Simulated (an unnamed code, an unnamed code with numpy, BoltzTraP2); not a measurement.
# LiScSe2 (invented, CuAu-ordered zincblende type): band edges, effective masses and transport, part 3 of 3

Wanted: the gap, valleys, effective masses and constant-relaxation-time transport of LiScSe2 (invented, CuAu-ordered zincblende type).

unnamed code; DFT PBE, scalar-relativistic, plane waves, PAW.

So far. Step 6 (Band mesh and path): The path shows an indirect gap of 2.38 eV (valence top at Z, conduction bottom between X and M). The least direct gap is 2.84 eV. Step 9 (Effective masses): The refined gap is 2.383 eV, 27 meV under the value on the ground-state mesh, which misses an extremum.

### Step 10. Boltzmann transport at constant relaxation time

The bands are interpolated by star functions and summed on a fine mesh. With rigid bands and one relaxation time τ, the Seebeck coefficient is free of τ and the conductivities scale with it.

This step: DFT PBE, scalar-relativistic, plane waves, PAW (unnamed code with numpy post-processing).

This step gave:

```yaml
hole_density_of_states_mass_at_300_k: 5.09 m_e, all valleys
electron_density_of_states_mass_at_300_k: 4.61 m_e, all valleys; rough where light
gap_used: 2.383 eV
```

Rigid bands, constant relaxation time; rows that the mesh does not resolve are left out; y agrees with x. Transport, by row, the first 40 of 48 rows:

| T (K) | doping (cm^-3, + holes) | mu - E_VBM (eV) | S x (uV/K) | S z (uV/K) | sigma/tau x (1/(Ω m s)) | sigma/tau z (1/(Ω m s)) | kappa_e/tau x (W/(m K s)) | kappa_e/tau z (W/(m K s)) | S² sigma/tau x (W/(m K² s)) | S² sigma/tau z (W/(m K² s)) | R_H, B along z (cm³/C) | Lorenz number (1e-8 V²/K²) | conductivity mass (m_e) | minority/majority carriers | mean S with tau ~ 1/DOS (uV/K) |
| --- | --- | --- | --- | --- | --- | --- | --- | --- | --- | --- | --- | --- | --- | --- | --- |
| 300 | -1.00e21 | 2.46 | -125.2 | -77.9 | 1.27e19 | 1.03e19 | 8.38e13 | 5.21e13 | 1.99e11 | 6.24e10 | -0.00478 | 2.05 | 2.37 | 1.40e-42 | -79.2 |
| 300 | -3.00e20 | 2.4 | -211 | -171.9 | 3.41e18 | 3.57e18 | 2.18e13 | 1.55e13 | 1.52e11 | 1.05e11 | -0.0159 | 1.89 | 2.44 | 4.70e-41 | -169.8 |
| 300 | -1.00e20 | 2.363 | -298.8 | -265 | 1.12e18 | 1.23e18 | 6.93e12 | 5.03e12 | 9.97e10 | 8.64e10 | -0.0469 | 1.82 | 2.44 | 5.80e-40 | -259 |
| 300 | -3.00e19 | 2.329 | -399.9 | -368.3 | 3.34e17 | 3.74e17 | 2.05e12 | 1.49e12 | 5.34e10 | 5.07e10 | -0.156 | 1.79 | 2.43 | 7.10e-39 | -360.2 |
| 300 | -1.00e19 | 2.3 | -493.8 | -462.8 | 1.11e17 | 1.25e17 | 6.80e11 | 4.94e11 | 2.72e10 | 2.68e10 | -0.466 | 1.78 | 2.43 | 6.60e-38 | -454.1 |
| 300 | -3.00e18 | 2.269 | -597.3 | -566.5 | 3.34e16 | 3.75e16 | 2.04e11 | 1.48e11 | 1.19e10 | 1.20e10 | -1.55 | 1.77 | 2.43 | 7.40e-37 | -557.6 |
| 300 | -1.00e18 | 2.24 | -691.9 | -661.2 | 1.11e16 | 1.25e16 | 6.79e10 | 4.94e10 | 5.33e9 | 5.47e9 | -4.66 | 1.77 | 2.43 | 6.70e-36 | -652.2 |
| 300 | -1.00e17 | 2.181 | -890.3 | -859.6 | 1.11e15 | 1.25e15 | 6.78e9 | 4.94e9 | 8.83e8 | 9.25e8 | -46.6 | 1.77 | 2.43 | 6.70e-34 | -850.6 |
| 300 | 1.00e17 | 0.2059 | 924.1 | 888.6 | 1.17e15 | 8.22e14 | 7.90e9 | 3.80e9 | 1.00e9 | 6.49e8 | 63.5 | 2.06 | 2.67 | 6.70e-34 | 845 |
| 300 | 1.00e18 | 0.1464 | 725.7 | 690.2 | 1.17e16 | 8.22e15 | 7.90e10 | 3.80e10 | 6.18e9 | 3.91e9 | 6.35 | 2.06 | 2.67 | 6.70e-36 | 646.6 |
| 300 | 3.00e18 | 0.1179 | 631.1 | 595.6 | 3.52e16 | 2.46e16 | 2.37e11 | 1.14e11 | 1.40e10 | 8.74e9 | 2.11 | 2.06 | 2.67 | 7.40e-37 | 552 |
| 300 | 1.00e19 | 0.0866 | 527.7 | 492.1 | 1.17e17 | 8.20e16 | 7.91e11 | 3.80e11 | 3.27e10 | 1.99e10 | 0.633 | 2.06 | 2.67 | 6.60e-38 | 448.6 |
| 300 | 3.00e19 | 0.0576 | 433.8 | 398 | 3.52e17 | 2.45e17 | 2.38e12 | 1.14e12 | 6.63e10 | 3.88e10 | 0.21 | 2.07 | 2.67 | 7.20e-39 | 354.9 |
| 300 | 1.00e20 | 0.0245 | 333 | 296.3 | 1.18e18 | 8.07e17 | 7.97e12 | 3.78e12 | 1.31e11 | 7.09e10 | 0.0615 | 2.08 | 2.67 | 6.00e-40 | 254.5 |
| 300 | 3.00e20 | -0.0094 | 246.2 | 207.2 | 3.55e18 | 2.34e18 | 2.41e13 | 1.11e13 | 2.15e11 | 1.00e11 | 0.0193 | 2.1 | 2.69 | 5.40e-41 | 168.8 |
| 300 | 1.00e21 | -0.057 | 164.6 | 118.9 | 1.20e19 | 6.87e18 | 8.02e13 | 3.41e13 | 3.27e11 | 9.72e10 | 0.00475 | 2.09 | 2.73 | 2.60e-42 | 92.8 |
| 600 | -1.00e21 | 2.435 | -192.6 | -122.4 | 1.33e19 | 7.86e18 | 1.46e14 | 5.14e13 | 4.95e11 | 1.18e11 | -0.00451 | 1.65 | 2.45 | 3.40e-21 | -136.4 |
| 600 | -3.00e20 | 2.352 | -291.6 | -225.3 | 3.84e18 | 2.72e18 | 4.20e13 | 1.62e13 | 3.26e11 | 1.38e11 | -0.0153 | 1.61 | 2.44 | 5.70e-20 | -233.9 |
| 600 | -1.00e20 | 2.289 | -384.7 | -320 | 1.26e18 | 9.41e17 | 1.38e13 | 5.46e12 | 1.87e11 | 9.63e10 | -0.0461 | 1.59 | 2.44 | 5.80e-19 | -326.9 |
| 600 | -3.00e19 | 2.224 | -487.8 | -423.8 | 3.77e17 | 2.86e17 | 4.13e12 | 1.64e12 | 8.98e10 | 5.13e10 | -0.154 | 1.59 | 2.44 | 6.70e-18 | -430.1 |
| 600 | -1.00e19 | 2.167 | -582.3 | -518.4 | 1.26e17 | 9.56e16 | 1.37e12 | 5.47e11 | 4.26e10 | 2.57e10 | -0.462 | 1.58 | 2.44 | 6.10e-17 | -524.6 |
| 600 | -3.00e18 | 2.104 | -686 | -622.2 | 3.76e16 | 2.87e16 | 4.12e11 | 1.64e11 | 1.77e10 | 1.11e10 | -1.54 | 1.58 | 2.44 | 6.80e-16 | -628.3 |
| 600 | -1.00e18 | 2.048 | -780.7 | -716.9 | 1.26e16 | 9.58e15 | 1.37e11 | 5.47e10 | 7.65e9 | 4.92e9 | -4.62 | 1.58 | 2.44 | 6.10e-15 | -722.9 |
| 600 | -1.00e17 | 1.929 | -979.1 | -915.3 | 1.26e15 | 9.58e14 | 1.37e10 | 5.47e9 | 1.20e9 | 8.03e8 | -46.2 | 1.58 | 2.44 | 6.10e-13 | -921.3 |
| 600 | 1.00e17 | 0.4744 | 1019 | 972.5 | 1.18e15 | 5.74e14 | 1.06e10 | 4.68e9 | 1.23e9 | 5.43e8 | 42.8 | 1.47 | 2.88 | 6.10e-13 | 955.8 |
| 600 | 1.00e18 | 0.3554 | 820.2 | 774.1 | 1.18e16 | 5.74e15 | 1.06e11 | 4.68e10 | 7.95e9 | 3.44e9 | 4.28 | 1.47 | 2.88 | 6.10e-15 | 757.4 |
| 600 | 3.00e18 | 0.2985 | 725.6 | 679.4 | 3.55e16 | 1.72e16 | 3.19e11 | 1.40e11 | 1.87e10 | 7.95e9 | 1.42 | 1.47 | 2.88 | 6.80e-16 | 662.8 |
| 600 | 1.00e19 | 0.2362 | 621.9 | 575.8 | 1.18e17 | 5.74e16 | 1.06e12 | 4.68e11 | 4.57e10 | 1.90e10 | 0.427 | 1.47 | 2.88 | 6.10e-17 | 559.2 |
| 600 | 3.00e19 | 0.179 | 527.3 | 481.3 | 3.55e17 | 1.72e17 | 3.19e12 | 1.40e12 | 9.86e10 | 3.97e10 | 0.142 | 1.47 | 2.88 | 6.70e-18 | 464.9 |
| 600 | 1.00e20 | 0.1157 | 424 | 378.1 | 1.18e18 | 5.67e17 | 1.06e13 | 4.67e12 | 2.13e11 | 8.10e10 | 0.0421 | 1.47 | 2.88 | 5.90e-19 | 362.7 |
| 600 | 3.00e20 | 0.0558 | 330.6 | 285.2 | 3.55e18 | 1.66e18 | 3.14e13 | 1.39e13 | 3.88e11 | 1.35e11 | 0.0137 | 1.46 | 2.9 | 6.20e-20 | 272.3 |
| 600 | 1.00e21 | -0.0168 | 230.1 | 187.3 | 1.18e19 | 5.06e18 | 1.02e14 | 4.57e13 | 6.25e11 | 1.77e11 | 0.00376 | 1.45 | 2.95 | 4.60e-21 | 182.5 |
| 900 | -1.00e21 | 2.393 | -228.4 | -151.5 | 1.30e19 | 5.89e18 | 1.72e14 | 4.43e13 | 6.80e11 | 1.35e11 | -0.0043 | 1.35 | 2.65 | 7.50e-14 | -173.4 |
| 900 | -3.00e20 | 2.283 | -330.8 | -255.8 | 3.88e18 | 2.01e18 | 5.12e13 | 1.39e13 | 4.24e11 | 1.31e11 | -0.0146 | 1.32 | 2.6 | 1.00e-12 | -273.7 |
| 900 | -1.00e20 | 2.193 | -425.1 | -350.7 | 1.29e18 | 6.94e17 | 1.70e13 | 4.68e12 | 2.33e11 | 8.53e10 | -0.0439 | 1.32 | 2.59 | 9.90e-12 | -367.4 |
| 900 | -3.00e19 | 2.098 | -528.7 | -454.6 | 3.86e17 | 2.11e17 | 5.10e12 | 1.41e12 | 1.08e11 | 4.35e10 | -0.146 | 1.31 | 2.58 | 1.10e-10 | -470.8 |
| 900 | -1.00e19 | 2.013 | -623.3 | -549.3 | 1.28e17 | 7.05e16 | 1.70e12 | 4.71e11 | 4.99e10 | 2.13e10 | -0.44 | 1.31 | 2.58 | 1.00e-9 | -565.4 |
| 900 | -3.00e18 | 1.919 | -727 | -653 | 3.85e16 | 2.12e16 | 5.10e11 | 1.41e11 | 2.04e10 | 9.03e9 | -1.47 | 1.31 | 2.58 | 1.10e-8 | -669.1 |
| 900 | -1.00e18 | 1.834 | -821.7 | -747.7 | 1.28e16 | 7.06e15 | 1.70e11 | 4.71e10 | 8.67e9 | 3.95e9 | -4.4 | 1.31 | 2.58 | 1.00e-7 | -763.8 |
| 900 | -1.00e17 | 1.655 | -1020 | -946.1 | 1.28e15 | 7.06e14 | 1.71e10 | 4.75e9 | 1.34e9 | 6.32e8 | -44 | 1.32 | 2.58 | 1.00e-5 | -962.2 |

Mean of the diagonal. Table of Seebeck coefficient by p-type doping:

| p-type doping (cm^-3) | 300 K (μV/K) | 600 K (μV/K) | 900 K (μV/K) |
| --- | --- | --- | --- |
| 1.0e17 | 912 | 1003 | 1041 |
| 1.0e18 | 714 | 805 | 842 |
| 3.0e18 | 619 | 710 | 748 |
| 1.0e19 | 516 | 606 | 644 |
| 3.0e19 | 422 | 512 | 549 |
| 1.0e20 | 321 | 409 | 446 |
| 3.0e20 | 233 | 316 | 352 |
| 1.0e21 | 149 | 216 | 249 |

The density of states has structure finer than the step of the table below, so its rows give means over 0.2 eV, whole bins alone (the curve runs from -1.5 to 3.88 eV). Peaks (eV: height): -0.94: 16.6, -0.56: 7.62, -0.16: 7.60, 2.84: 11.2, 3.12: 8.92, 3.34: 12.1.

The density of states by energy, zero at the valence-band maximum; means over each step:

| energy (eV) | density of states (states/eV/cell) |
| --- | --- |
| -1.4 | 2.86 |
| -1.2 | 5.02 |
| -1.0 | 10.3 |
| -0.8 | 5.43 |
| -0.6 | 6.33 |
| -0.4 | 5.17 |
| -0.2 | 5.09 |
| 0.0 | 0.956 |
| 0.2 | 0 |
| 0.4 | 0 |
| 0.6 | 0 |
| 0.8 | 0 |
| 1.0 | 0 |
| 1.2 | 0 |
| 1.4 | 0 |
| 1.6 | 0 |
| 1.8 | 0 |
| 2.0 | 0 |
| 2.2 | 0 |
| 2.4 | 0.829 |
| 2.6 | 3.04 |
| 2.8 | 6.48 |
| 3.0 | 3.90 |
| 3.2 | 6.47 |
| 3.4 | 6.90 |
| 3.6 | 4.57 |

Settings: bands on 14×14×10 points, 1385 star functions (5 a point), sums on 81×81×55; no shift of the gap.

The thermal density-of-states mass of electrons, 4.6 mₑ, differs from 4.1 mₑ from the curvature and the valley count: higher valleys or non-parabolic bands add states within kT.

### Step 11. The same bands in BoltzTraP2

BoltzTraP2 reads the same dense bands, as an independent check.

This step: DFT PBE, scalar-relativistic, plane waves, PAW; rigid bands, constant relaxation time (BoltzTraP2 26.3.1).

Command:

```bash
> btp2 -vv -n 2 interpolate -m 5 -e -0.11 -E 0.11 boltztrap.boltztrap
> btp2 -vv -n 2 integrate interpolation.bt2 250:800:250
```

Numbers of over 12 decimals in the logs are rounded to 6 here.

Output:

```text
[... loader messages cut ...]
INFO    │ successfully loaded a VASP calculation
INFO    │ Fermi energy: 0.187932
INFO    │ Number of independent second-order linear response tensors: 2
INFO    │ Nvalence (before BANDANA) = 46.0
INFO    │ BANDANA output
INFO    │ 17 0.052815 0.081217 True
INFO    │ 18 0.067163 0.105651 True
INFO    │ 19 0.086616 0.110624 True
INFO    │ 20 0.101205 0.119803 True
INFO    │ 21 0.113157 0.144007 True
INFO    │ 22 0.113157 0.144007 True
INFO    │ 23 0.231857 0.255905 True
INFO    │ 24 0.233059 0.269584 True
INFO    │ 25 0.262023 0.287575 True
INFO    │ 26 0.264928 0.315476 True
INFO    │ 27 0.272357 0.323700 True
INFO    │ Nvalence (after BANDANA chops off low and high lying bands) = 12.0
INFO    │ there are 216 irreducible k points in the input
INFO    │ 1080 irreducible k points have been requested
INFO    │ 16 unique rotations
INFO    │ 17280 total k points in the sphere
INFO    │ 1309 irreducible k points have been generated
INFO    │ the interpolation took 0.147 s
INFO    │ about to save the results to <dir>
INFO    │ saving the results took 0.0625 s
INFO    │ successfully loaded a BT2 calculation
INFO    │ Fermi energy: 0.187932
INFO    │ sucessfully loaded interpolation.bt2
INFO    │ rebuilding the bands took 0.304 s
INFO    │ computing the DOS took 0.177 s
INFO    │ smoothing the DOS took 0.000585 s
INFO    │ Temperatures: [250. 500. 750.]
INFO    │ Fermi level from DFT: 0.187932
INFO    │ Refined Fermi level: 0.187910
INFO    │ Intrinsic chemical potential for each T: [0.18790972 0.18790972 0.18790972]
INFO    │ Chemical potentials: [0.07485034 0.07524566 0.07564097 0.07603628 0.07643159 0.07682691
INFO    │  ...
INFO    │ computing the FD moments took 0.142 s
INFO    │ trace output file: interpolation.trace
INFO    │ conductivity/seebeck output file: interpolation.condtens
INFO    │ Hall coefficient output file: interpolation.halltens
INFO    │ JSON output file: interpolation.btj
```

It took 3.7 s on 2 threads of Arm Neoverse V2, shared host; peak memory 0.6 GiB.

Resolved: 1.6 or more steps of the interpolation mesh to the thermal or Fermi wavevector, and some 400 points in the thermal shell; interpolated between the rows of .condtens and .halltens to the stated doping; y agrees with x. Transport, by row:

| T (K) | doping (cm^-3, + holes) | mu - E_VBM (eV) | S x (uV/K) | S z (uV/K) | sigma/tau x (1/(Ω m s)) | sigma/tau z (1/(Ω m s)) | kappa_e/tau x (W/(m K s)) | kappa_e/tau z (W/(m K s)) | R_H xyz, B along z (cm³/C) | resolved by the mesh |
| --- | --- | --- | --- | --- | --- | --- | --- | --- | --- | --- |
| 250 | -1.00e21 | 2.462 | -107.8 | -67.6 | 1.25e19 | 1.06e19 | 7.04e13 | 4.84e13 | -0.00484 | yes |
| 250 | -3.00e20 | 2.404 | -188.1 | -156.7 | 3.27e18 | 3.65e18 | 1.78e13 | 1.45e13 | -0.016 | yes |
| 250 | -1.00e20 | 2.372 | -272.9 | -247.4 | 1.08e18 | 1.27e18 | 5.62e12 | 4.67e12 | -0.0466 | yes |
| 250 | -3.00e19 | 2.343 | -372.8 | -349.7 | 3.26e17 | 3.87e17 | 1.65e12 | 1.38e12 | -0.154 | yes |
| 250 | -1.00e19 | 2.319 | -466.4 | -443.9 | 1.09e17 | 1.30e17 | 5.47e11 | 4.60e11 | -0.461 | yes |
| 250 | -1.00e18 | 2.269 | -664.2 | -642.1 | 1.09e16 | 1.30e16 | 5.43e10 | 4.58e10 | -4.61 | yes |
| 250 | 1.00e18 | 0.1157 | 690.9 | 665.9 | 1.18e16 | 8.67e15 | 6.61e10 | 3.57e10 | 7.08 | yes |
| 250 | 1.00e19 | 0.0657 | 493 | 467.9 | 1.18e17 | 8.66e16 | 6.65e11 | 3.58e11 | 0.706 | yes |
| 250 | 3.00e19 | 0.0414 | 399.5 | 374.1 | 3.53e17 | 2.59e17 | 2.00e12 | 1.07e12 | 0.234 | yes |
| 250 | 1.00e20 | 0.013 | 299.7 | 273.3 | 1.18e18 | 8.51e17 | 6.77e12 | 3.58e12 | 0.0685 | yes |
| 250 | 3.00e20 | -0.0171 | 216.1 | 186.5 | 3.53e18 | 2.45e18 | 2.09e13 | 1.06e13 | 0.0214 | yes |
| 250 | 1.00e21 | -0.0618 | 143.9 | 104.6 | 1.19e19 | 7.19e18 | 7.09e13 | 3.24e13 | 0.0051 | yes |
| 500 | -1.00e21 | 2.445 | -175.1 | -110.1 | 1.32e19 | 8.62e18 | 1.29e14 | 5.36e13 | -0.00464 | yes |
| 500 | -3.00e20 | 2.37 | -271.2 | -211.5 | 3.72e18 | 2.99e18 | 3.65e13 | 1.69e13 | -0.0157 | yes |
| 500 | -1.00e20 | 2.316 | -363.2 | -305.7 | 1.22e18 | 1.03e18 | 1.19e13 | 5.66e12 | -0.0473 | yes |
| 500 | -3.00e19 | 2.262 | -466 | -409.3 | 3.64e17 | 3.14e17 | 3.55e12 | 1.70e12 | -0.158 | yes |
| 500 | -1.00e19 | 2.214 | -560.3 | -503.9 | 1.21e17 | 1.05e17 | 1.18e12 | 5.66e11 | -0.473 | yes |
| 500 | -1.00e18 | 2.114 | -758.5 | -702.3 | 1.21e16 | 1.05e16 | 1.18e11 | 5.66e10 | -4.73 | yes |
| 500 | 1.00e18 | 0.2826 | 800.2 | 751.6 | 1.19e16 | 6.38e15 | 1.04e11 | 4.29e10 | 4.73 | yes |
| 500 | 1.00e19 | 0.1832 | 601.9 | 553.4 | 1.19e17 | 6.38e16 | 1.05e12 | 4.32e11 | 0.472 | yes |
| 500 | 3.00e19 | 0.1355 | 507.5 | 459 | 3.57e17 | 1.91e17 | 3.13e12 | 1.30e12 | 0.157 | yes |
| 500 | 1.00e20 | 0.0823 | 404.8 | 356.1 | 1.19e18 | 6.29e17 | 1.04e13 | 4.30e12 | 0.0463 | yes |
| 500 | 3.00e20 | 0.0314 | 312.7 | 263.8 | 3.58e18 | 1.83e18 | 3.08e13 | 1.28e13 | 0.0148 | yes |
| 500 | 1.00e21 | -0.032 | 215.8 | 167.5 | 1.20e19 | 5.51e18 | 9.85e13 | 4.10e13 | 0.00393 | yes |
| 750 | -1.00e21 | 2.416 | -213 | -137.8 | 1.33e19 | 6.79e18 | 1.63e14 | 4.77e13 | -0.00442 | yes |
| 750 | -3.00e20 | 2.319 | -314.1 | -241.7 | 3.89e18 | 2.33e18 | 4.81e13 | 1.51e13 | -0.015 | yes |
| 750 | -1.00e20 | 2.243 | -407.9 | -336.5 | 1.28e18 | 8.07e17 | 1.59e13 | 5.10e12 | -0.0452 | yes |
| 750 | -3.00e19 | 2.163 | -511.4 | -440.3 | 3.84e17 | 2.45e17 | 4.77e12 | 1.54e12 | -0.151 | yes |
| 750 | -1.00e19 | 2.092 | -605.9 | -534.9 | 1.28e17 | 8.21e16 | 1.59e12 | 5.12e11 | -0.453 | yes |
| 750 | -1.00e18 | 1.943 | -804.3 | -733.4 | 1.28e16 | 8.22e15 | 1.58e11 | 5.12e10 | -4.53 | yes |
| 750 | 1.00e18 | 0.4686 | 838.5 | 802.5 | 1.15e16 | 5.00e15 | 1.07e11 | 5.33e10 | 3.97 | yes |
| 750 | 1.00e19 | 0.3197 | 640.1 | 604.2 | 1.15e17 | 5.00e16 | 1.07e12 | 5.34e11 | 0.396 | yes |
| 750 | 3.00e19 | 0.2484 | 545.5 | 509.7 | 3.45e17 | 1.50e17 | 3.22e12 | 1.60e12 | 0.132 | yes |
| 750 | 1.00e20 | 0.1696 | 441.9 | 406.4 | 1.15e18 | 4.95e17 | 1.07e13 | 5.34e12 | 0.0393 | yes |
| 750 | 3.00e20 | 0.0959 | 347.7 | 313.1 | 3.44e18 | 1.46e18 | 3.19e13 | 1.60e13 | 0.0129 | yes |
| 750 | 1.00e21 | 0.0087 | 244.9 | 214.2 | 1.14e19 | 4.53e18 | 1.04e14 | 5.31e13 | 0.00365 | yes |

### Step 12. Summary of results

| Quantity | Value |
| --- | --- |
| gap | 2.383 eV, indirect |
| valence-band maximum | Z |
| conduction-band minimum | k = (0.39, -0.5, 0) |
| electron masses (mₑ) | 0.991, 1.75, 2.51 |
| electron valleys | 4 |
| hole masses along [100], from the top branch down (mₑ) | 8.26, 0.686 |
| hole masses along [001], from the top branch down (mₑ) | 2.71, 2.71 |
| Seebeck coefficient at 300 K, n-type 1e19 cm⁻³ (x, y, z) | -494, -494, -463 µV/K |
| Seebeck coefficient at 300 K, p-type 1e19 cm⁻³ (x, y, z) | 528, 528, 492 µV/K |

What this shows: LiScSe2 (invented, CuAu-ordered zincblende type) has an indirect gap of 2.38 eV at this level, from Z to k = (0.39, -0.5, 0), with conductivity masses of 1.5 mₑ (from the curvature) for electrons and 2.7 mₑ (thermal average) for holes. The thermal electron mass at 300 K is 2.4 mₑ, far from the curvature value, so the band is not a simple parabola over kT or further valleys take part. The conduction valley is anisotropic: its heaviest mass is 2.5 times its lightest. The valence top is 2-fold degenerate, so holes have several branches whose masses depend on direction. At 1e20 cm⁻³ and 300 K the power factor over τ is larger for holes, by a factor of 1.2; equal relaxation times are assumed, which favours heavy bands. Between 1e17 and 1e18 cm⁻³ the Seebeck coefficient of holes falls by 198 µV/K, the (k/e) ln 10 = 198 µV/K a decade of a non-degenerate gas. Semilocal functionals usually give gaps that are too small, and light masses that are too light along with them. Spin–orbit coupling is left out, which can shift and split bands of the heavier elements. The structure was built on a prototype and is not known to exist; its stability against other structures was not tested.

[Launcher and loader lines and one remark on files are left out of these logs.]

[Logs are printed without paths, hosts, clocks, repeated set-up lines and the standing remarks that a program may print on its own settings, such as how far it seeks lower states.]

[Hosts, paths, dates, database ids (printed as entryN), source tags and the programs' standing remarks are cut or masked in the printed files.]
